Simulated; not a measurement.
# Does disorder add resistance in series? Ni(111) layers with 25 % Zn

Two lengths of the disordered region are known. What area resistance does the third give?

Set-up. Plane waves with PAW datasets at their recommended cutoffs (420 eV for most), Fermi-Dirac smearing; ballistic transmission by layer matching. The area resistance is RA = A (h/2e²)(1/T − 1/N), with T the zone-mean transmission per spin and N the lead's channels, both averaged over a few energies near the Fermi level; for magnets each spin is taken apart, with h/e², and the two conduct in parallel. Lateral cell 2x2, PBE, a fresh random draw for each length.

The runs, with one result withheld:

```
length (Å)  channels N, both spins  RA (fΩ m²)
      8.14                   9.423       0.436
      16.3                   9.430       0.878
      24.4                   9.410           ?
```

Worked fit:

Ohm's law makes RA linear in the length: the slope is (0.878 − 0.436)/(16.3 − 8.14) = 0.0543 fΩ m² per Å, or 54 µΩ cm. Then 0.878 + 0.0543 × 8.14. Predicted: 1.32 fΩ m².

Check against the run:

1.32 fΩ m², so the prediction is 0.37 % too low. The three lengths together give 55 µΩ cm. The two increments are 0.44 and 0.45 fΩ m², roughly as Ohm's law has it, though with one draw for each length that is a weak test.

**Limits.** The scatterers repeat sideways with the small cell. The slope is a raw one; a model of isotropic scattering puts it 1.01 times the bulk value over these lengths. Atoms sit unrelaxed on the host's lattice, and the pair may not mix at random in practice.

Wall times in the study that this comes from, which may hold more runs than are used here (SCF and transmission, PBE, spin-polarised, k-mesh 5×5×1, cutoff 420 eV), all on 4 threads of Intel Xeon Platinum 8259CL at 2.50GHz (Skylake/Cascade Lake), shared host:

| formula | atoms | wall time |
| --- | --- | --- |
| ZnNi9 | 40 | 11 min |
| ZnNi6 | 56 | 40 min |
| ZnNi5 | 72 | 81 min |

[Logs are printed without paths, hosts, clocks, repeated set-up lines and the standing remarks that a program may print on its own settings, such as how far it seeks lower states.]
